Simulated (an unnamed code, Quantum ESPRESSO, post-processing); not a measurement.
Computed results, one entry a study.

```xyz
14
Lattice="7.500 0.000 0.000 0.000 7.500 0.000 0.000 0.000 42.900" Properties=species:S:1:pos:R:3 subject="Ballistic transmission: Na chain with a N atom on top of one atom" method="plane-wave DFT, PBEsol, GBRV ultrasoft pseudopotentials (and 2 further levels or steps)" program="Quantum ESPRESSO 7.5, the unnamed code and post-processing" settings_of_one_run="cutoff 34 Ry, smearing, Marzari-Vanderbilt smearing, smearing width 0.01 Ry, SCF threshold 1.00e-7 Ry, gbrv-pbesol-1.5 potentials, 1×1×3 k-mesh, mpi ranks 4, pools 1, omp threads 1" notes="The geometry is as built, not relaxed, and the leads are short." conductance_by_pwcond_in_doubt="0 G₀" conductance_by_dft="0.269 G₀"
Na    3.750    3.750    0.000
Na    3.750    3.750    3.300
Na    3.750    3.750    6.600
Na    3.750    3.750    9.900
Na    3.750    3.750   13.200
Na    3.750    3.750   16.500
Na    3.750    3.750   19.800
N     5.770    3.750   19.800
Na    3.750    3.750   23.100
Na    3.750    3.750   26.400
Na    3.750    3.750   29.700
Na    3.750    3.750   33.000
Na    3.750    3.750   36.300
Na    3.750    3.750   39.600
```

Wall times in the study that this comes from, which may hold more runs than are used here (PBEsol, Na13N, 14 atoms), on shared hosts:

| program | run | k-mesh | cutoff | hardware | wall time |
| --- | --- | --- | --- | --- | --- |
| unnamed code | SCF and transmission | 1×1×4 | 420 eV | 4 threads of Arm Neoverse V2 | 28 s |

Each time is that of one step. Some steps read the files of earlier runs, which need not all be listed here.

[Logs are printed without paths, hosts, clocks, repeated set-up lines and the standing remarks that a program may print on its own settings, such as how far it seeks lower states.]

[Hosts, paths, dates, database ids (printed as entryN), source tags and the programs' standing remarks are cut or masked in the printed files.]

[Maps of the electrostatic potential energy from the unnamed code leave out the sawtooth potential of an applied field or a dipole correction, so their vacuum need not be flat; planar profiles and work functions include it.]
